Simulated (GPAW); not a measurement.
# STM contrast on TiSi2N4 monolayer

Aim: Tersoff-Hamann images of TiSi2N4 monolayer at several biases.

Main program and level: GPAW 26.7.0; GPAW, PAW setups; layer in a repeated cell with vacuum, relaxation of atoms and in-plane cell, in the first sound run; inputs show where later runs differ.

### Step 1. The structure

The cell holds 7 atoms: 4 N, 2 Si and 1 Ti. Its edges and angles: a = 2.920 Å, b = 2.920 Å, c = 21.043 Å, α = 90.0°, β = 90.0°, γ = 120.0°. Vacuum lies along c.

### Step 2. Relaxation

The atoms are relaxed first, since the surface dipole, and with it the work function, follows the positions of the outer layers.

run.py

```python
import json
import numpy as np
from ase import Atoms
from ase.filters import FrechetCellFilter
from ase.optimize import BFGS
from gpaw import GPAW, PW

slab = Atoms(
    ['N', 'Si', 'N', 'Ti', 'N', 'Si', 'N'],
    positions=[
        [0.00000, 0.00000, 7.00000],
        [-0.00000, 1.68586, 7.46943],
        [-0.00000, 1.68586, 9.21943],
        [0.00000, 0.00000, 10.52126],
        [-0.00000, 1.68586, 11.82310],
        [-0.00000, 1.68586, 13.57310],
        [0.00000, 0.00000, 14.04253]],
    cell=[[2.92, 0.0, 0.0], [-1.46, 2.52879, 0.0], [0.0, 0.0, 21.0425]],
    pbc=[True, True, True])

slab.calc = GPAW(mode=PW(600), xc='PBE', kpts={'size': (12, 12, 1), 'gamma': True},
                 occupations={'name': 'fermi-dirac', 'width': 0.05}, nbands='200%',
                 convergence={'density': 1e-05}, maxiter=200,
                 symmetry={'tolerance': 1e-3}, txt='slab.txt')
result = {}
# The in-plane cell is free; stress needs a cell that repeats along all three vectors
path = []
opt = BFGS(FrechetCellFilter(slab, mask=[1, 1, 0, 0, 0, 1]), maxstep=0.2)
opt.attach(lambda: path.append((slab.get_potential_energy(), slab.positions.tolist(), slab.get_forces().tolist())))
result['relaxed'] = bool(opt.run(fmax=0.02, steps=45))
result['path'] = path
result['cell'] = slab.cell.tolist()
print('in-plane lattice', slab.cell.cellpar().round(4)[[0, 1, 5]])
energy = slab.get_potential_energy()
fermi = slab.calc.get_fermi_level()
v = slab.calc.get_electrostatic_potential().mean((0, 1)) - fermi
n = slab.calc.get_pseudo_density().mean((0, 1))
L = slab.cell[2, 2]
z = np.arange(len(v)) * L / len(v)
low, high = slab.positions[:, 2].min(), slab.positions[:, 2].max()
below, above = np.interp([low - 4.8, high + 4.8], z, v)
slopes = [np.interp(x, z, np.gradient(v, z)) for x in (low - 4.8, high + 4.8)]
eps = np.array([[slab.calc.get_eigenvalues(k, s) for k in range(len(slab.calc.get_ibz_k_points()))]
                for s in range(slab.calc.get_number_of_spins())]) - fermi
top, bottom = eps[eps < 0].max(), eps[eps > 0].min()
dipole = slab.get_dipole_moment()[2]
print(f'energy {energy:.4f} eV, Fermi level {fermi:.4f} eV, dipole {dipole:.5f} e A')
print(f'potential 4.8 A off the faces, from the Fermi level: lower {below:.4f} eV, upper {above:.4f} eV')
print(f'slope of the potential there: lower {slopes[0]:.5f}, upper {slopes[1]:.5f} eV/A')
print(f'nearest levels on the mesh: {top:.4f} and {bottom:.4f} eV')
print('magnetic moment', round(slab.get_magnetic_moment(), 3))
result.update(energy=energy, fermi=fermi, dipole=dipole, below=below, above=above, slopes=slopes, edges=[top, bottom],
              z=z.tolist(), v=v.tolist(), n=n.tolist(), positions=slab.positions.tolist(),
              forces=slab.get_forces(apply_constraint=False).tolist(), moments=slab.get_magnetic_moments().tolist())
json.dump(result, open('result.json', 'w'))
```

Command:

```
$ OMP_NUM_THREADS=1 OPENBLAS_NUM_THREADS=1 python run.py
```

What it wrote:

```text
Step          Energy          fmax
BFGS:    0      -57.021492        2.649501
BFGS:    1      -57.211982        1.375182
BFGS:    2      -57.330686        0.481657
BFGS:    3      -57.337959        0.429556
BFGS:    4      -57.351218        0.414380
BFGS:    5      -57.353023        0.267708
BFGS:    6      -57.353720        0.078844
BFGS:    7      -57.355048        0.073364
BFGS:    8      -57.360184        0.067837
BFGS:    9      -57.365547        0.067158
BFGS:   10      -57.369503        0.028522
BFGS:   11      -57.370018        0.004372
in-plane lattice [  2.9093   2.9093 120.    ]
energy -57.3700 eV, Fermi level 0.4256 eV, dipole 0.00047 e A
potential 4.8 A off the faces, from the Fermi level: lower 6.1256 eV, upper 6.1230 eV
slope of the potential there: lower -0.00013, upper 0.00128 eV/A
nearest levels on the mesh: -0.6344 and 0.7420 eV
magnetic moment 0.0
```

It took 8.1 min on 1 thread of INTEL XEON PLATINUM 8581C at 2.30GHz (Emerald Rapids), shared host; peak memory 0.5 GiB.

Numbers from this step:

| Item | Value |
| --- | --- |
| dipole along the normal | 4.75e-4 e·Å |
| levels nearest the Fermi level on the mesh | -0.6344, 0.7420 eV from the Fermi level |

The electrostatic potential energy of an electron (without an applied field's), less the Fermi level, planar mean oscillates, so the rows of the table below give means over windows of 1.05 Å about each position, cut where the curve ends. Its maxima inside the range that stand out by 2 % of the span (Å: eV): 8.7: 0.780, 9.7: -6.59, 11.3: -6.59, 12.4: 0.776. Its minima: 7.2: -22.3, 9.4: -12.0, 10.5: -20.5, 11.7: -12.0, 13.9: -22.3.

The electrostatic potential energy of an electron (without an applied field's), less the Fermi level, planar mean by z; means over each step:

z (Å), electrostatic potential energy of an electron (without an applied field's), less the Fermi level, planar mean (eV) and a bar from the least value:
```
     0.53        6.1 ##############################
     1.58        6.1 ##############################
     2.63        6.1 ##############################
     3.68        6.1 ##############################
     4.73        6.1 ##############################
     5.78        5.2 #############################
     6.83      -11.2 ##
     7.88      -12.8 
     8.93       -4.0 ##############
     9.98      -11.7 ##
    11.03      -12.1 #
    12.08       -4.4 #############
    13.13      -11.9 #
    14.18      -12.2 #
    15.23        5.1 ############################
    16.28        6.1 ##############################
    17.33        6.1 ##############################
    18.38        6.1 ##############################
    19.43        6.1 ##############################
    20.48        6.1 ##############################
```

The pseudo valence density, planar mean by z:

| z (Å) | pseudo valence density, planar mean (e/Å³) |
| --- | --- |
| 4 | 1.1e-4 |
| 5 | 0.00274 |
| 6 | 0.0770 |
| 7 | 0.857 |
| 8 | 0.284 |
| 9 | 0.567 |
| 10 | 0.774 |
| 11 | 0.846 |
| 12 | 0.600 |
| 13 | 0.272 |
| 14 | 0.866 |
| 15 | 0.0899 |
| 16 | 0.00311 |
| 17 | 1.2e-4 |

The relaxation lowered the energy of the cell by 0.349 eV (energies extrapolated to zero smearing; the optimiser's log prints free energies). The largest force left on a free atom is 0.0044 eV/Å.

### Step 3. Plane waves, PBE

With the geometry fixed, the planar mean of the potential gives the vacuum level on each side.

This step: GPAW, PAW setups; slab in vacuum (GPAW 26.7.0).

The cell differs from the one that the last finished run ended in (c 21.043 → 20.959 Å).

run.py

```python
import json
import numpy as np
from ase import Atoms
from ase.dft.stm import STM
from gpaw import GPAW, PW

slab = Atoms(
    ['N', 'Si', 'N', 'Ti', 'N', 'Si', 'N'],
    positions=[
        [0.00000, -0.00000, 7.00000],
        [0.00000, 1.67966, 7.53211],
        [0.00000, 1.67966, 9.29153],
        [0.00000, 0.00000, 10.47960],
        [0.00000, 1.67966, 11.66767],
        [0.00000, 1.67966, 13.42710],
        [-0.00000, -0.00000, 13.95921]],
    cell=[[2.90927, 0.0, 0.0], [-1.45463, 2.5195, 0.0], [0.0, 0.0, 20.9592]],
    pbc=[True, True, False])

slab.calc = GPAW(mode=PW(500), xc='PBE', kpts={'size': (12, 12, 1), 'gamma': True},
                 occupations={'name': 'fermi-dirac', 'width': 0.05}, nbands='200%',
                 convergence={'density': 1e-05}, maxiter=200,
                 poissonsolver={'dipolelayer': 'xy'},
                 symmetry={'tolerance': 1e-3}, txt='slab.txt')
result = {}
energy = slab.get_potential_energy()
fermi = slab.calc.get_fermi_level()
v = slab.calc.get_electrostatic_potential().mean((0, 1)) - fermi
n = slab.calc.get_pseudo_density().mean((0, 1))
L = slab.cell[2, 2]
z = np.arange(len(v)) * L / len(v)
low, high = slab.positions[:, 2].min(), slab.positions[:, 2].max()
below, above = np.interp([low - 4.8, high + 4.8], z, v)
slopes = [np.interp(x, z, np.gradient(v, z)) for x in (low - 4.8, high + 4.8)]
eps = np.array([[slab.calc.get_eigenvalues(k, s) for k in range(len(slab.calc.get_ibz_k_points()))]
                for s in range(slab.calc.get_number_of_spins())]) - fermi
top, bottom = eps[eps < 0].max(), eps[eps > 0].min()
dipole = slab.get_dipole_moment()[2]
print(f'energy {energy:.4f} eV, Fermi level {fermi:.4f} eV, dipole {dipole:.5f} e A')
print(f'potential 4.8 A off the faces, from the Fermi level: lower {below:.4f} eV, upper {above:.4f} eV')
print(f'slope of the potential there: lower {slopes[0]:.5f}, upper {slopes[1]:.5f} eV/A')
print(f'nearest levels on the mesh: {top:.4f} and {bottom:.4f} eV')
print('magnetic moment', round(slab.get_magnetic_moment(), 3))
result.update(energy=energy, fermi=fermi, dipole=dipole, below=below, above=above, slopes=slopes, edges=[top, bottom],
              z=z.tolist(), v=v.tolist(), n=n.tolist(), positions=slab.positions.tolist(),
              forces=slab.get_forces(apply_constraint=False).tolist(), moments=slab.get_magnetic_moments().tolist())

# Images need the states of the whole zone, up to time reversal
slab.calc = slab.calc.fixed_density(symmetry={'point_group': False}, txt='states.txt', nbands='290%',
                                    convergence={'bands': 'CBM+1.3'})
stm = STM(slab)
result['stm'] = []
for bias in [-1.0, 1.0]:
    height = high + 3.5
    current = stm.get_averaged_current(bias, height)
    x, y, h = stm.scan(bias, current)
    i, f = divmod(height / L * stm.ldos.shape[2], 1)
    I = abs((1 - f) * stm.ldos[:, :, int(i)] + f * stm.ldos[:, :, int(i) + 1])
    print(f'bias {bias} V: mean current at 3.5 A {current:.4e}, corrugation {np.ptp(h):.4f} A')
    result['stm'].append(dict(bias=bias, current=current, h=(h - high).tolist(), I=I.tolist()))
json.dump(result, open('result.json', 'w'))
```

What it wrote:

```text
energy -55.6154 eV, Fermi level 0.4764 eV, dipole 0.00008 e A
potential 4.8 A off the faces, from the Fermi level: lower 6.1070 eV, upper 6.1047 eV
slope of the potential there: lower -0.00152, upper 0.00152 eV/A
nearest levels on the mesh: -0.6341 and 0.7391 eV
magnetic moment 0.0
bias -1.0 V: mean current at 3.5 A 7.1091e-07, corrugation 0.2505 A
bias 1.0 V: mean current at 3.5 A 4.1888e-07, corrugation 0.1931 A
```

Wall time 1.9 min (1 thread); peak memory 0.65 GiB.

Numbers from this step:

```yaml
dipole_along_the_normal: 7.95e-5 e·Å
levels_nearest_the_fermi_level_on_the_mesh: -0.6341, 0.7391 eV from the Fermi level
upper_work_function: 6.105 eV
lower_work_function: 6.107 eV
corrugation_minus_1: 0.2505 Å
corrugation_1: 0.1931 Å
upper_ionisation_energy: 6.739 eV
```

The electrostatic potential energy of an electron (without an applied field's), less the Fermi level, planar mean oscillates, so the rows of the table below give means over windows of 1.12 Å about each position, cut where the curve ends. Its maxima inside the range that stand out by 2 % of the span (Å: eV): 8.6: 0.746, 9.7: -6.56, 11.2: -6.56, 12.4: 0.746. Its minima: 7.1: -22.3, 9.4: -11.9, 10.5: -20.6, 11.6: -11.9, 13.8: -22.3.

Table of electrostatic potential energy of an electron (without an applied field's), less the Fermi level, planar mean by z; means over each step:

| z (Å) | electrostatic potential energy of an electron (without an applied field's), less the Fermi level, planar mean (eV) |
| --- | --- |
| 0.56 | 6.11 |
| 1.68 | 6.11 |
| 2.80 | 6.11 |
| 3.92 | 6.10 |
| 5.04 | 6.00 |
| 6.16 | 2.06 |
| 7.28 | -18.8 |
| 8.40 | -3.24 |
| 9.52 | -8.73 |
| 10.64 | -15.0 |
| 11.76 | -6.33 |
| 12.88 | -8.03 |
| 14.00 | -14.7 |
| 15.12 | 4.69 |
| 16.24 | 6.06 |
| 17.36 | 6.10 |
| 18.48 | 6.10 |
| 19.60 | 6.11 |
| 20.72 | 6.11 |

Pseudo valence density, planar mean against z:

z (Å), pseudo valence density, planar mean (e/Å³) and a bar from the least value:
```
     0.00       0.00 
     0.56       0.00 
     1.12       0.00 
     1.68       0.00 
     2.25       0.00 
     2.81       0.00 
     3.37       0.00 
     3.93       0.00 
     4.49       0.00 
     5.05       0.00 
     5.61       0.02 
     6.18       0.16 ###
     6.74       0.72 ###############
     7.30       0.78 ################
     7.86       0.31 #######
     8.42       0.26 ######
     8.98       0.59 ############
     9.54       0.74 ################
    10.11       1.01 #####################
    10.67       1.43 ##############################
    11.23       0.67 ##############
    11.79       0.71 ###############
    12.35       0.32 #######
    12.91       0.26 ######
    13.47       0.57 ############
    14.04       0.84 ##################
    14.60       0.28 ######
    15.16       0.04 #
    15.72       0.01 
    16.28       0.00 
    16.84       0.00 
    17.40       0.00 
    17.96       0.00 
    18.53       0.00 
    19.09       0.00 
    19.65       0.00 
    20.21       0.00 
    20.77       0.00
```

Tip height over the top atom over a1 and a2. Sample bias -1 V, constant current at the mean current 3.5 Å over the top atom.

Ten even steps from '0' (3.41 Å) to '9' (3.66 Å):
```
7679454114549767
6796443234469766
6963233332369677
1442222222441999
0543211234502992
3433212334315751
2123223212223322
0133233101210121
2442244212100121
3543453221000122
0466401210000121
1999125300000352
6776997311113799
6667995222225997
7767921211212976
7766103202301667
```
Columns: a1 from 0 to 0.938; rows upwards: a2 from 0 to 0.938.

Local density of states summed over the bias window over a1 and a2. Sample bias -1 V, constant height 3.5 Å over the top atom.

Ten even steps from '0' (0.49 × 1e-6 arbitrary) to '9' (1.09 × 1e-6 arbitrary):
```
8654344114434568
5554443234445555
4443233332344455
3342222222433575
2443211234423773
3433212334324642
2123223212233332
0133233101210121
2442244212100121
3443443221000122
2344322310000132
3454334300000343
4554576311113675
5655774322234775
8855532211223555
9854323202323458
```
Columns: a1 from 0 to 0.938; rows upwards: a2 from 0 to 0.938.

Tip height over the top atom over a1 and a2. Sample bias 1 V, constant current at the mean current 3.5 Å over the top atom.

Values in Å, 16 rows by 16 columns:
```
3.55 3.57 3.57 3.56 3.53 3.48 3.50 3.54 3.54 3.50 3.48 3.53 3.56 3.57 3.57 3.55
3.54 3.57 3.58 3.56 3.53 3.52 3.55 3.56 3.55 3.52 3.53 3.56 3.58 3.57 3.54 3.49
3.55 3.56 3.56 3.54 3.52 3.53 3.56 3.56 3.53 3.52 3.54 3.56 3.56 3.55 3.44 3.44
3.54 3.53 3.53 3.52 3.52 3.53 3.54 3.53 3.52 3.52 3.53 3.53 3.54 3.52 3.47 3.52
3.50 3.48 3.52 3.53 3.53 3.53 3.53 3.53 3.53 3.52 3.48 3.50 3.51 3.51 3.51 3.51
3.47 3.50 3.55 3.56 3.54 3.53 3.54 3.56 3.55 3.50 3.47 3.48 3.48 3.47 3.48 3.48
3.49 3.54 3.56 3.56 3.53 3.53 3.56 3.56 3.54 3.49 3.46 3.44 3.42 3.42 3.44 3.46
3.50 3.54 3.55 3.53 3.52 3.53 3.55 3.54 3.50 3.46 3.42 3.40 3.39 3.40 3.42 3.46
3.49 3.50 3.52 3.52 3.52 3.52 3.50 3.49 3.46 3.42 3.39 3.38 3.38 3.39 3.42 3.46
3.47 3.48 3.53 3.54 3.53 3.48 3.47 3.46 3.42 3.39 3.38 3.40 3.38 3.39 3.42 3.46
3.50 3.53 3.56 3.56 3.53 3.50 3.48 3.44 3.40 3.38 3.40 3.40 3.38 3.40 3.44 3.48
3.54 3.56 3.58 3.56 3.54 3.51 3.48 3.42 3.39 3.38 3.38 3.38 3.39 3.42 3.48 3.51
3.55 3.57 3.57 3.55 3.52 3.51 3.47 3.42 3.40 3.39 3.39 3.40 3.42 3.47 3.51 3.52
3.54 3.57 3.54 3.44 3.47 3.51 3.48 3.44 3.42 3.42 3.42 3.44 3.48 3.51 3.47 3.44
3.55 3.55 3.49 3.44 3.52 3.51 3.48 3.46 3.46 3.46 3.46 3.48 3.51 3.52 3.44 3.49
3.56 3.55 3.54 3.55 3.54 3.50 3.47 3.49 3.50 3.49 3.47 3.50 3.54 3.55 3.54 3.55
```
Columns: a1 from 0 to 0.938; rows upwards: a2 from 0 to 0.938.

Local density of states summed over the bias window over a1 and a2. Sample bias 1 V, constant height 3.5 Å over the top atom.

Values in units of 1e-7 arbitrary, 16 rows by 16 columns:
```
4.6 4.8 5.0 4.9 4.4 4.1 4.2 4.7 4.7 4.2 4.1 4.4 4.9 5.0 4.8 4.6
4.4 5.0 5.2 4.9 4.4 4.3 4.9 5.3 4.9 4.3 4.4 4.9 5.2 5.0 4.4 4.2
4.5 4.9 4.9 4.6 4.4 4.7 5.2 5.2 4.7 4.4 4.6 4.9 4.9 4.5 4.0 4.0
4.5 4.4 4.4 4.4 4.5 4.8 5.0 4.8 4.5 4.4 4.4 4.4 4.5 4.2 4.1 4.2
4.2 4.1 4.3 4.7 4.8 4.9 4.9 4.8 4.7 4.3 4.1 4.2 4.3 4.2 4.2 4.3
3.9 4.2 4.9 5.2 5.0 4.9 5.0 5.2 4.9 4.2 3.9 4.0 4.0 3.9 4.0 4.0
4.0 4.7 5.3 5.2 4.8 4.8 5.2 5.3 4.7 4.0 3.8 3.6 3.4 3.4 3.6 3.8
4.2 4.7 4.9 4.7 4.5 4.7 4.9 4.7 4.2 3.7 3.3 3.0 2.9 3.0 3.3 3.7
4.0 4.2 4.3 4.4 4.4 4.3 4.2 4.0 3.7 3.3 2.9 2.9 2.9 2.9 3.3 3.7
3.9 4.1 4.4 4.6 4.4 4.1 3.9 3.8 3.3 2.9 2.9 3.1 2.9 2.9 3.3 3.8
4.2 4.4 4.9 4.9 4.4 4.2 4.0 3.6 3.0 2.9 3.1 3.1 2.9 3.0 3.6 4.0
4.5 4.9 5.2 4.9 4.5 4.3 4.0 3.4 2.9 2.9 2.9 2.9 2.9 3.4 4.0 4.3
4.5 5.0 5.0 4.5 4.2 4.2 3.9 3.4 3.0 2.9 2.9 3.0 3.4 3.9 4.2 4.2
4.4 4.8 4.4 4.0 4.1 4.2 4.0 3.6 3.3 3.3 3.3 3.6 4.0 4.2 4.1 4.0
4.6 4.6 4.2 4.0 4.2 4.3 4.0 3.8 3.7 3.7 3.8 4.0 4.3 4.2 4.0 4.2
4.7 4.6 4.4 4.5 4.5 4.2 3.9 4.0 4.2 4.0 3.9 4.2 4.5 4.5 4.4 4.6
```
Columns: a1 from 0 to 0.938; rows upwards: a2 from 0 to 0.938.

Force by atom:

| atom | x (eV/Å) | y (eV/Å) | z (eV/Å) | size |
| --- | --- | --- | --- | --- |
| N1 | 0.000 | 0.000 | -0.151 | 0.151 |
| Si2 | 0.000 | 0.000 | 0.031 | 0.031 |
| N3 | 0.000 | 0.000 | 0.098 | 0.098 |
| Ti4 | 0.000 | 0.000 | 0.000 | 0.000 |
| N5 | 0.000 | 0.000 | -0.098 | 0.098 |
| Si6 | 0.000 | 0.000 | -0.031 | 0.031 |
| N7 | 0.000 | 0.000 | 0.151 | 0.151 |

The layer is gapped, so the Fermi level lies somewhere inside the gap, set by smearing and numerics, and these work functions are no property of the material; the band edges below the vacuum level are. The potential is flat to 0.002 eV/Å where it is read, so the vacuum is wide enough.

### Step 4. Outcome

| Property | Result |
| --- | --- |
| work function, both faces (Fermi level placed in the gap by the smearing) | 6.10 eV |
| ionisation energy from the upper face (highest filled level on the mesh) | 6.74 eV |
| electron affinity from the upper face (lowest empty Kohn-Sham level on the mesh) | 5.37 eV |
| dipole along the normal | 8.0e-5 e Å |
| corrugation at -1 V | 0.251 Å as printed, 0.20 Å or less without short-wave noise |
| corrugation at 1 V | 0.193 Å |

In words: At -1 V GPAW's map carries short-wave noise, which can't be real at this height: without waves under 1.5 Å it spans 0.20 Å against 0.25 Å printed. The reading below uses the filtered value, which may still be too high. The tip height varies by 0.19 to 0.20 Å over the cell, much the same at every bias tried. Negative sample bias images filled states, positive bias empty ones. The levels nearest the Fermi level on the mesh lie 1.37 eV apart, so the slab is gapped there: the smearing puts the Fermi level inside the gap, and from either face the ionisation energy is the work function plus 0.63 eV. Both are Kohn-Sham levels on the mesh, and semilocal gaps are too small, so the affinity tends to come out too large and the ionisation energy too small. The images are of Tersoff-Hamann type: an s-wave tip, no tip-sample forces, heights closer than in a microscope. Biases count from a Fermi level whose place in the gap is arbitrary, so only their reach past the band edges has a meaning. The layer's cell and atoms come from the relaxation; spin-orbit coupling and temperature are left out.

[Logs are printed without paths, hosts, clocks, repeated set-up lines and the standing remarks that a program may print on its own settings, such as how far it seeks lower states.]

[Hosts, paths, dates, database ids (printed as entryN), source tags and the programs' standing remarks are cut or masked in the printed files.]
